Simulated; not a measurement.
## Phonons of Al-Au stack of (100) layers

Question: is the lattice of Al-Au stack of (100) layers stable, and if so, what are its coupling constant and resistivity?

Program: an electronic-structure code. Level of theory: DFT PBEsol, scalar-relativistic, plane waves, PAW; PAW set soft_1. Results are calculated unless marked as measured.

Most raw output is cut from this account.

### 1. Set-up

The cell holds 2 atoms: 1 Al and 1 Au. Its edges and angles: a = 2.885 Å, b = 2.885 Å, c = 13.040 Å, α = 90.0°, β = 90.0°, γ = 90.0°. Vacuum lies along c.

### 2. Rough relaxation

Large forces or a large pressure at the start call for a first relaxation with loose thresholds.

The input, input.yaml:

```yaml
crystal:
  lattice:
    - [2.885, 0.0, 0.0]
    - [0.0, 2.885, 0.0]
    - [0.0, 0.0, 13.04]
  atoms:
    - { symbol: Al, position: [0.0, 0.0, 0.42177914] }
    - { symbol: Au, position: [0.5, 0.5, 0.57822086] }
  periodic: [true, true, false]
kpoints:
  mp_grid: { grid: [8, 8, 1] }
hamiltonian:
  xc: pbesol
  pseudopotentials: { kind: paw, paw: { folder: soft_1 }, xc_functional: pbe }
scf:
  occupations: { method: gaussian, width: 0.1 }
output:
  forces: true
  stress: true
  eigenvalues: true
relax:
  adjacent_minimum: "off"
  f_tol: 0.05
  max_steps: 80
  cell: { stress_2d_tol: 0.02 }
```

Run with:

```
> dft run input.yaml --threads 8 --pin off --max-ram 20480MiB --backend cpu --events-out ev --progress --plain --runs-dir out
```

Run time: 6.4 s. Hardware: 8 threads of Arm Neoverse V2, shared host; peak memory 0.58 GiB.

Relaxation path:

| step | energy less that of the first step (eV) | largest force component (eV/Å) | volume (Å³) |
| --- | --- | --- | --- |
| 1 | 0.0000 | 0.7629 | 232.05 |
| 2 | -0.1134 | 0.5936 | 217.23 |
| 3 | -0.1495 | 0.1511 | 221.95 |
| 4 | -0.1538 | 0.0177 | 220.36 |
| 5 | -0.1540 | 0.0045 | 219.95 |
| 6 | -0.1541 | 0.0001 | 219.36 |
| 7* | -0.1537 | 0.0002 | 219.36 |

Relaxation steps marked * repeat the geometry before them on a plane-wave basis chosen anew for their cell, so energy and pressure can jump there.

The run keeps the 8 symmetry operations that it works with, so distortions that break them were not tested.

| cell as run | before | after | change |
| --- | --- | --- | --- |
| a (Å) | 2.885 | 2.805 | -2.8 % |
| b (Å) | 2.885 | 2.805 | -2.8 % |

The atoms that moved most (Å, along periodic axes as changes of fractional coordinates times the final cell, across vacuum about the mean position):

| atom | dx | dy | dz | length |
| --- | --- | --- | --- | --- |
| Al1 | 0.000 | 0.000 | 0.095 | 0.095 |
| Au2 | 0.000 | 0.000 | -0.095 | 0.095 |

Final coordinates:

```cif
data_structure
_symmetry_space_group_name_H-M 'P 1'
_symmetry_Int_Tables_number 1
_cell_length_a 2.8050
_cell_length_b 2.8050
_cell_length_c 27.8800
_cell_angle_alpha 90.000
_cell_angle_beta 90.000
_cell_angle_gamma 90.000
_cell_volume 219.36
loop_
_atom_site_label
_atom_site_type_symbol
_atom_site_fract_x
_atom_site_fract_y
_atom_site_fract_z
_atom_site_occupancy
Al1 Al 0.00000 0.00000 0.20067 1
Au2 Au 0.50000 0.50000 0.26705 1
```

Numbers from this step:

* metallic on mesh: yes
* gap on the k-mesh: 0 eV

The relaxation ends with a largest force component of 1.5e-4 eV/Å.

### 3. Relaxation

The structure is brought to rest under this functional.

input.yaml, the sections that differ from step 2:

```yaml
crystal:
  lattice:
    - [2.8049992391, 0.0, 0.0]
    - [0.0, 2.8049992391, 0.0]
    - [0.0, 0.0, 27.8800000576]
  atoms:
    - { symbol: Al, position: [0.0, 0.0, 0.2006702607] }
    - { symbol: Au, position: [0.5, 0.5, 0.2670485332] }
  periodic: [true, true, false]
kpoints:
  mp_grid: { grid: [10, 10, 1] }
output:
  forces: true
  stress: true
  eigenvalues: true
  write_density: true
  write_potential: true
  elf: true
  volumetric_format: npy
relax:
  adjacent_minimum: "off"
  f_tol: 0.005
  max_steps: 80
  cell: { stress_2d_tol: 0.02 }
# hamiltonian, scf: as in step 2
```

Wall time 9.3 s (8 threads); peak memory 0.6 GiB.

Step by step:

| step | energy less that of the first step (eV) | largest force component (eV/Å) | volume (Å³) |
| --- | --- | --- | --- |
| 1 | 0.0000 | 0.0316 | 219.36 |
| 2 | -0.0002 | 0.0137 | 219.56 |
| 3 | -0.0005 | 0.0142 | 220.79 |
| 4 | -0.0007 | 0.0196 | 222.41 |
| 5 | -0.0008 | 0.0057 | 223.08 |
| 6 | -0.0008 | 0.0000 | 223.07 |
| 7 | -0.0009 | 0.0000 | 223.07 |

The log counts 1 steps on a newly chosen plane-wave basis, not all of them marked here; energy and pressure can jump at such steps.

| cell as run | before | after | change |
| --- | --- | --- | --- |
| a (Å) | 2.805 | 2.829 | +0.8 % |
| b (Å) | 2.805 | 2.829 | +0.8 % |

The atoms that moved most (Å, along periodic axes as changes of fractional coordinates times the final cell, across vacuum about the mean position):

| atom | dx | dy | dz | length |
| --- | --- | --- | --- | --- |
| Al1 | 0.000 | 0.000 | 0.026 | 0.026 |
| Au2 | 0.000 | 0.000 | -0.026 | 0.026 |

Final coordinates:

```
Al Au
1.0
     2.82864    0.00000    0.00000
     0.00000    2.82864    0.00000
     0.00000    0.00000   27.88000
Al Au
1 1
Direct
  0.00000 0.00000 0.20160
  0.50000 0.50000 0.26612
```

ELF in the ca plane at fractional y = 0.000, with atoms of Al within 0.2 Å of it. It is the smooth field of the valence electrons, not physical close to the nuclei.

Ten even steps from '0' (0.00 × 1e-1) to '9' (8.19 × 1e-1), each cell a mean:
```
00000000025898320233211100000000000000000000
00000000014799743443222110000000000000000000
00000000012589986543332210000000000000000000
00000000002468986433333211000000000000000000
00000000002478986533333210000000000000000000
00000000013689965543322210000000000000000000
00000000025899511343221100000000000000000000
00000000025898262133211000000000000000000000
```
Columns run along c (16.0 Å, from fractional 0.00 to 0.57 of the cell), rows up along a (2.8 Å). Atoms in or near the plane, at fractional coordinates: Al at (0.20, 0.00).

Electrostatic potential energy in the ca plane at fractional y = 0.000, with atoms of Al within 0.2 Å of it. With pseudopotentials it is smooth inside the atoms' cores, unlike the true potential.

Values in eV, 5 rows by 16 columns, each cell a mean:
```
  0   0   0  -1  -7 -13 -14  -3  -1   0   0   0   0   0   0   0
  0   0   0   0  -3 -13  -8  -4  -1   0   0   0   0   0   0   0
  0   0   0   0  -2  -6  -5  -5  -2   0   0   0   0   0   0   0
  0   0   0   0  -4 -16 -11  -3  -1   0   0   0   0   0   0   0
  0   0   0  -1  -8  -8 -14  -2   0   0   0   0   0   0   0   0
```
Columns run along c (16.0 Å, from fractional 0.00 to 0.57 of the cell; values clipped at the 3rd and 97th percentile), rows up along a (2.8 Å). Atoms in or near the plane, at fractional coordinates: Al at (0.20, 0.00).

Valence density in the ca plane at fractional y = 0.000, with atoms of Al within 0.2 Å of it. It is the smooth field of the valence electrons, not physical close to the nuclei.

Ten even steps from '0' (0.00 e/Å³) to '9' (0.32 e/Å³), each cell a mean:
```
00000000000134322455432100000000000000000000
00000000000134545666653200000000000000000000
00000000000124566678875210000000000000000000
00000000000123566679996310000000000000000000
00000000000123566678985310000000000000000000
00000000000124566677764210000000000000000000
00000000000135433565542100000000000000000000
00000000000134312454332100000000000000000000
```
Columns run along c (16.0 Å, from fractional 0.00 to 0.57 of the cell), rows up along a (2.8 Å). Atoms in or near the plane, at fractional coordinates: Al at (0.20, 0.00).

The relaxation ends with a largest force component of 3.4e-5 eV/Å.

### 4. Relaxing tightly for phonons

No force is left; the cell is relaxed once more with another smearing and tight thresholds.

input.yaml, the sections that differ from step 3:

```yaml
crystal:
  lattice:
    - [2.828642221, 0.0, 0.0]
    - [0.0, 2.828642221, 0.0]
    - [0.0, 0.0, 27.8800000576]
  atoms:
    - { symbol: Al, position: [0.0, 0.0, 0.2015973442] }
    - { symbol: Au, position: [0.5, 0.5, 0.2661214497] }
  periodic: [true, true, false]
scf:
  occupations: { method: methfessel_paxton, width: 0.2 }
relax:
  adjacent_minimum: "off"
  f_tol: 0.001
  max_steps: 60
  cell: { stress_2d_tol: 0.002 }
# kpoints, hamiltonian, output: as in step 3
```

Elapsed: 8.2 s, on 8 threads; peak memory 0.6 GiB; 57 s of CPU time.

The steps of the relaxation:

| step | energy less that of the first step (eV) | largest force component (eV/Å) | volume (Å³) |
| --- | --- | --- | --- |
| 1 | 0.0000 | 0.0022 | 223.07 |
| 2 | 0.0000 | 0.0033 | 223.18 |
| 3 | 0.0003 | 0.0383 | 225.21 |
| 4 | 0.0000 | 0.0010 | 223.88 |
| 5 | 0.0000 | 0.0001 | 223.95 |
| 6 | 0.0000 | 0.0001 | 223.95 |

The log counts 1 steps on a newly chosen plane-wave basis, not all of them marked here; energy and pressure can jump at such steps. Relaxation step 3 was tried and not accepted.

| cell as run | before | after | change |
| --- | --- | --- | --- |
| a (Å) | 2.829 | 2.834 | +0.2 % |
| b (Å) | 2.829 | 2.834 | +0.2 % |

The relaxed structure:

```cif
data_structure
_symmetry_space_group_name_H-M 'P 1'
_symmetry_Int_Tables_number 1
_cell_length_a 2.8342
_cell_length_b 2.8342
_cell_length_c 27.8800
_cell_angle_alpha 90.000
_cell_angle_beta 90.000
_cell_angle_gamma 90.000
_cell_volume 223.95
loop_
_atom_site_label
_atom_site_type_symbol
_atom_site_fract_x
_atom_site_fract_y
_atom_site_fract_z
_atom_site_occupancy
Al1 Al 0.00000 0.00000 0.20178 1
Au2 Au 0.50000 0.50000 0.26594 1
```

Electrostatic potential energy in the ca plane at fractional y = 0.500, with atoms of Au within 0.2 Å of it. With pseudopotentials it is smooth inside the atoms' cores, unlike the true potential.

Ten even steps from '0' (-46 eV) to '9' (0 eV), each cell a mean:
```
99999999999999988888788999999999999999999999
99999999999999999874236899999999999999999999
99999999999999999840002799999999999999999999
99999999999999999830000699999999999999999999
99999999999999999830001699999999999999999999
99999999999999999862014899999999999999999999
99999999999999988887568999999999999999999999
99999999999999888898889999999999999999999999
```
Columns run along c (16.0 Å, from fractional 0.00 to 0.57 of the cell; values clipped at the 3rd and 97th percentile), rows up along a (2.8 Å). Atoms in or near the plane, at fractional coordinates: Au at (0.27, 0.50).

Valence density in the ca plane at fractional y = 0.500, with atoms of Au within 0.2 Å of it. It is the smooth field of the valence electrons, not physical close to the nuclei.

Ten steps, logarithmic in the rise over the least value, from '0' (0 e/Å³) to '9' (13 e/Å³), each cell a mean:
```
00000000000001112223332100000000000000000000
00000000000001111235664210000000000000000000
00000000000000111257886310000000000000000000
00000000000000111368997410000000000000000000
00000000000000111358997410000000000000000000
00000000000001111246775210000000000000000000
00000000000001111223443100000000000000000000
00000000000001112222222100000000000000000000
```
Columns run along c (16.0 Å, from fractional 0.00 to 0.57 of the cell), rows up along a (2.8 Å). Atoms in or near the plane, at fractional coordinates: Au at (0.27, 0.50).

ELF in the ca plane at fractional y = 0.500, with atoms of Au within 0.2 Å of it. It is the smooth field of the valence electrons, not physical close to the nuclei.

Ten even steps from '0' (0.00) to '9' (0.76), each cell a mean:
```
00000000001468986433333321000000000000000000
00000000001246765444554321000000000000000000
00000000000124443456776432100000000000000000
00000000000112333457986532100000000000000000
00000000000123333457886532100000000000000000
00000000001235554445665432100000000000000000
00000000001367875444443321000000000000000000
00000000002479986533333211000000000000000000
```
Columns run along c (16.0 Å, from fractional 0.00 to 0.57 of the cell), rows up along a (2.8 Å). Atoms in or near the plane, at fractional coordinates: Au at (0.27, 0.50).

### 5. Phonons by linear response: q 2×2×1, k 6×6×1

Before any scattering is computed, the phonons show whether the structure is a minimum.

input.yaml, the sections that differ from step 4:

```yaml
crystal:
  lattice:
    - [2.8341668699, 0.0, 0.0]
    - [0.0, 2.8341668699, 0.0]
    - [0.0, 0.0, 27.8800000576]
  atoms:
    - { symbol: Al, position: [0.0, 0.0, 0.2017833693] }
    - { symbol: Au, position: [0.5, 0.5, 0.2659354246] }
  periodic: [true, true, false]
kpoints:
  mp_grid: { grid: [6, 6, 1] }
output:
  eigenvalues: true
phonons:
  method: dfpt
  qmesh: [2, 2, 1]
  temperatures: { t_max: 1000, t_step: 50 }
  qpath:
    path: [[0.0, 0.0, 0.0], [0.0, 0.5, 0.0], [0.5, 0.5, 0.0], [0.0, 0.0, 0.0]]
    npoints: 10
# hamiltonian, scf: as in step 4
# relax: removed
```

Run time: 11 s. Hardware: 8 threads; peak memory 0.81 GiB.

Numbers from this step:

* share of imaginary modes in the plain interpolation between solved wavevectors: 0.1311
* highest frequency, solved or plainly interpolated: 332.1 cm⁻¹

Solved on the 2×2×1 mesh alone; all other wavevectors are interpolated. The phonon branches at the labelled points (cm⁻¹):

| point | branch 1 | branch 2 | branch 3 | branch 4 | branch 5 | branch 6 |
| --- | --- | --- | --- | --- | --- | --- |
| Γ | 0 | 0 | 0 | 123 | 123 | 206 |
| halfway | -45 | 24 | 91 | 108 | 182 | 252 |
| X | -8 | 42 | 86 | 99 | 169 | 332 |
| halfway | 22 | 92 | 104 | 155 | 203 | 302 |
| M | 45 | 120 | 120 | 142 | 269 | 269 |
| halfway | -49 | 89 | 91 | 166 | 226 | 231 |
| Γ | 0 | 0 | 0 | 123 | 123 | 206 |

Lowest modes at the softest wavevector of the mesh. Modes at q = (0.500, 0.000, 0.000), with each element's share of the kinetic energy (negative means imaginary):

| mode | frequency (cm⁻¹) | Al % | Au % |
| --- | --- | --- | --- |
| 1 | -8.3 | 3 | 97 |
| 2 | 42.1 | 0 | 100 |
| 3 | 85.6 | 100 | 0 |
| 4 | 98.9 | 48 | 52 |
| 5 | 168.9 | 52 | 48 |
| 6 | 332.1 | 97 | 3 |

Displacements in mode 1 (-8.3 cm⁻¹), the largest set to 1, in the home cell:
```
Al1 0.48 0.00 0.00
Au2 0.00 0.00 1.00
```

Displacements in mode 2 (42.1 cm⁻¹), the largest set to 1, in the home cell:
```
Al1 0.00 0.00 0.00
Au2 0.00 1.00 0.00
```

Among the solved wavevectors the lowest mode, translations apart, is -8.3 cm⁻¹, imaginary.

### 6. Lattice stability: q 2×2×1, k 8×8×1

An imaginary mode on so few k-points may come from the sampling, so the phonons are repeated with another k mesh.

input.yaml: that of step 5 with these lines changed.

```diff
@@ -10,3 +10,3 @@
 kpoints:
-  mp_grid: { grid: [6, 6, 1] }
+  mp_grid: { grid: [8, 8, 1] }
 hamiltonian:
```

The mesh is denser.

Wall time 15 s (8 threads); peak memory 0.86 GiB.

Numbers from this step:

```yaml
share_of_imaginary_modes_in_the_plain_interpolation_between_solved_wavevectors: 0.096
highest_frequency_solved_or_plainly_interpolated: 329.3 cm⁻¹
```

Solved on the 2×2×1 mesh alone; all other wavevectors are interpolated. Phonon branches along the path, in cm⁻¹:

| point | branch 1 | branch 2 | branch 3 | branch 4 | branch 5 | branch 6 |
| --- | --- | --- | --- | --- | --- | --- |
| Γ | 0 | 0 | 0 | 127 | 127 | 205 |
| halfway | -34 | 32 | 88 | 116 | 182 | 250 |
| X | 40 | 50 | 86 | 101 | 171 | 329 |
| halfway | 36 | 93 | 95 | 154 | 196 | 291 |
| M | 45 | 116 | 116 | 142 | 248 | 248 |
| halfway | -40 | 87 | 89 | 167 | 222 | 225 |
| Γ | 0 | 0 | 0 | 127 | 127 | 205 |

Lowest modes at the softest wavevector of the mesh. The modes at q = (0.000, 0.500, 0.000) (shares of kinetic energy by element, %):

| mode | frequency (cm⁻¹) | Al % | Au % |
| --- | --- | --- | --- |
| 1 | 40.5 | 2 | 98 |
| 2 | 50.2 | 0 | 100 |
| 3 | 86.4 | 50 | 50 |
| 4 | 101.2 | 100 | 0 |
| 5 | 170.6 | 50 | 50 |
| 6 | 329.3 | 98 | 2 |

Displacements in mode 1 (40.5 cm⁻¹), the largest set to 1, in the home cell:
```
Al1 0.00 0.42 0.00
Au2 0.00 0.00 1.00
```

Displacements in mode 6 (329.3 cm⁻¹), the largest set to 1, in the home cell:
```
Al1  0.00  1.00  0.00
Au2  0.00  0.00 -0.06
```

The modes has structure finer than the step of the table below, so its rows give means over 10 cm⁻¹, whole bins alone (the curve runs from -56 to 348 cm⁻¹). Peaks (cm⁻¹: height): Al 94.0: 0.0121, 127.0: 0.0143, 155.0: 0.0284, 172.8: 0.0284, 185.5: 0.0215, 200.7: 0.0166, 254.1: 0.0144; Au -35.7: 0.0207, 35.5: 0.0289, 66.0: 0.0190, 94.0: 0.0476, 172.8: 0.0142.

Phonopy on the run's constants, 19x19x1 mesh, Gaussian sigma 2.9 cm⁻¹. Modes against wavenumber; means over each step; values in 1/cm⁻¹/cell:

| wavenumber (cm⁻¹) | Al | Au |
| --- | --- | --- |
| -50 | 8.5e-4 | 0.00418 |
| -40 | 0.00352 | 0.0182 |
| -30 | 0.00240 | 0.0136 |
| -20 | 0.00119 | 0.00788 |
| -10 | 6.2e-4 | 0.00459 |
| 0 | 2.5e-4 | 0.00190 |
| 10 | 3.0e-4 | 0.00227 |
| 20 | 9.9e-4 | 0.0102 |
| 30 | 0.00168 | 0.0226 |
| 40 | 0.00109 | 0.0243 |
| 50 | 8.6e-4 | 0.0191 |
| 60 | 4.8e-4 | 0.0140 |
| 70 | 5.0e-4 | 0.0153 |
| 80 | 0.00230 | 0.0203 |
| 90 | 0.0102 | 0.0380 |
| 100 | 0.00870 | 0.0290 |
| 110 | 0.00956 | 0.0164 |
| 120 | 0.00941 | 0.00369 |
| 130 | 0.0128 | 0.00108 |
| 140 | 0.0113 | 9.1e-4 |
| 150 | 0.0225 | 0.00364 |
| 160 | 0.0212 | 0.00383 |
| 170 | 0.0219 | 0.0103 |
| 180 | 0.0200 | 0.00508 |
| 190 | 0.0142 | 0.00214 |
| 200 | 0.0142 | 0.00205 |
| 210 | 0.00679 | 6.7e-4 |
| 220 | 0.0101 | 7.8e-4 |
| 230 | 0.00901 | 6.1e-4 |
| 240 | 0.00982 | 5.9e-4 |
| 250 | 0.0139 | 7.3e-4 |
| 260 | 0.0105 | 4.7e-4 |
| 270 | 0.00784 | 3.1e-4 |
| 280 | 0.00931 | 3.3e-4 |
| 290 | 0.00670 | 2.1e-4 |
| 300 | 0.00754 | 2.2e-4 |
| 310 | 0.00633 | 1.7e-4 |
| 320 | 0.00656 | 1.7e-4 |
| 330 | 0.00268 | 6.9e-5 |
| 340 | 2.9e-5 | 4.0e-7 |

No LO-TO term; unit eigenvectors of the mass-weighted matrix. The modes at Γ (shares of kinetic energy by element, %):

| mode | frequency (cm⁻¹) | symmetry | Al % | Au % |
| --- | --- | --- | --- | --- |
| 1 | 0.0 | unnamed | 12 | 88 |
| 2 | 0.0 | unnamed | 12 | 88 |
| 3 | 0.0 | unnamed | 12 | 88 |
| 4 | 127.2 | E | 88 | 12 |
| 5 | 127.2 | E | 88 | 12 |
| 6 | 204.8 | A1 | 88 | 12 |

Displacements in mode 4 (127.2 cm⁻¹), the largest set to 1:
```
Al1  1.00 -0.05  0.00
Au2 -0.14  0.01  0.00
```

Displacements in mode 6 (204.8 cm⁻¹), the largest set to 1:
```
Al1  0.00  0.00  1.00
Au2  0.00  0.00 -0.14
```

Among the solved wavevectors the lowest mode, translations apart, is 40.5 cm⁻¹, so these are real on this k mesh.

### 7. Phonons: Fermi–Dirac smearing of 0.3 eV

The phonons are repeated on the same meshes with a wide Fermi–Dirac smearing, to see whether the soft mode comes from sharp features of the Fermi surface.

input.yaml: that of step 6 with these lines changed.

```diff
@@ -15,3 +15,3 @@
 scf:
-  occupations: { method: methfessel_paxton, width: 0.2 }
+  occupations: { method: fermi_dirac, width: 0.3 }
 output:
```

Wall time 16 s (8 threads); peak memory 0.89 GiB; 1.8 min of CPU time.

Numbers from this step:

* share of imaginary modes in the plain interpolation between solved wavevectors: 0.1071
* highest frequency, solved or plainly interpolated: 297.3 cm⁻¹

Solved on the 2×2×1 mesh alone; all other wavevectors are interpolated. Phonon branches along the path, in cm⁻¹:

| point | branch 1 | branch 2 | branch 3 | branch 4 | branch 5 | branch 6 |
| --- | --- | --- | --- | --- | --- | --- |
| Γ | 0 | 0 | 0 | 129 | 129 | 198 |
| halfway | -42 | 30 | 83 | 118 | 181 | 231 |
| X | 16 | 49 | 86 | 103 | 175 | 297 |
| halfway | 35 | 93 | 97 | 163 | 205 | 282 |
| M | 56 | 118 | 118 | 152 | 265 | 265 |
| halfway | -42 | 84 | 88 | 170 | 215 | 220 |
| Γ | 0 | 0 | 0 | 129 | 129 | 198 |

Lowest modes at the softest wavevector of the mesh. The modes at q = (0.000, 0.500, 0.000) (shares of kinetic energy by element, %):

| mode | frequency (cm⁻¹) | Al % | Au % |
| --- | --- | --- | --- |
| 1 | 15.5 | 4 | 96 |
| 2 | 48.6 | 0 | 100 |
| 3 | 86.0 | 45 | 55 |
| 4 | 103.4 | 100 | 0 |
| 5 | 174.9 | 55 | 45 |
| 6 | 297.3 | 96 | 4 |

Among the solved wavevectors the lowest mode, translations apart, is 15.5 cm⁻¹, so these are real on this k mesh.

For the highest frequency, solved or plainly interpolated, step 6 gave 329 cm⁻¹; this run, with occupations Fermi-Dirac and smearing width 0.3 eV, gives 297 cm⁻¹ (-10 %).

### 8. Results

```
phonon run of the rows without a label of their own : PBEsol, q 2×2×1, k 8×8×1
softest mode on the q mesh                          : 40.5 cm⁻¹ at q = (0, 0.5, 0)
highest frequency, solved or plainly interpolated   : 329 cm⁻¹
```

The solved wavevectors are stable, but 9.6 % of the interpolated modes are imaginary, so no scattering result was obtained. The two phonon runs disagree on stability; they share the q mesh, so the k mesh decides it. Spin–orbit coupling, left out here, matters for Au. The PAW files were made for PBE; under other functionals the run regenerates their frozen core. The structure was built by hand as an ordered model, and its stability against other phases was not tested.

[Logs are printed without paths, hosts, clocks, repeated set-up lines and the standing remarks that a program may print on its own settings, such as how far it seeks lower states.]

[Hosts, paths, dates, database ids (printed as entryN), source tags and the programs' standing remarks are cut or masked in the printed files.]
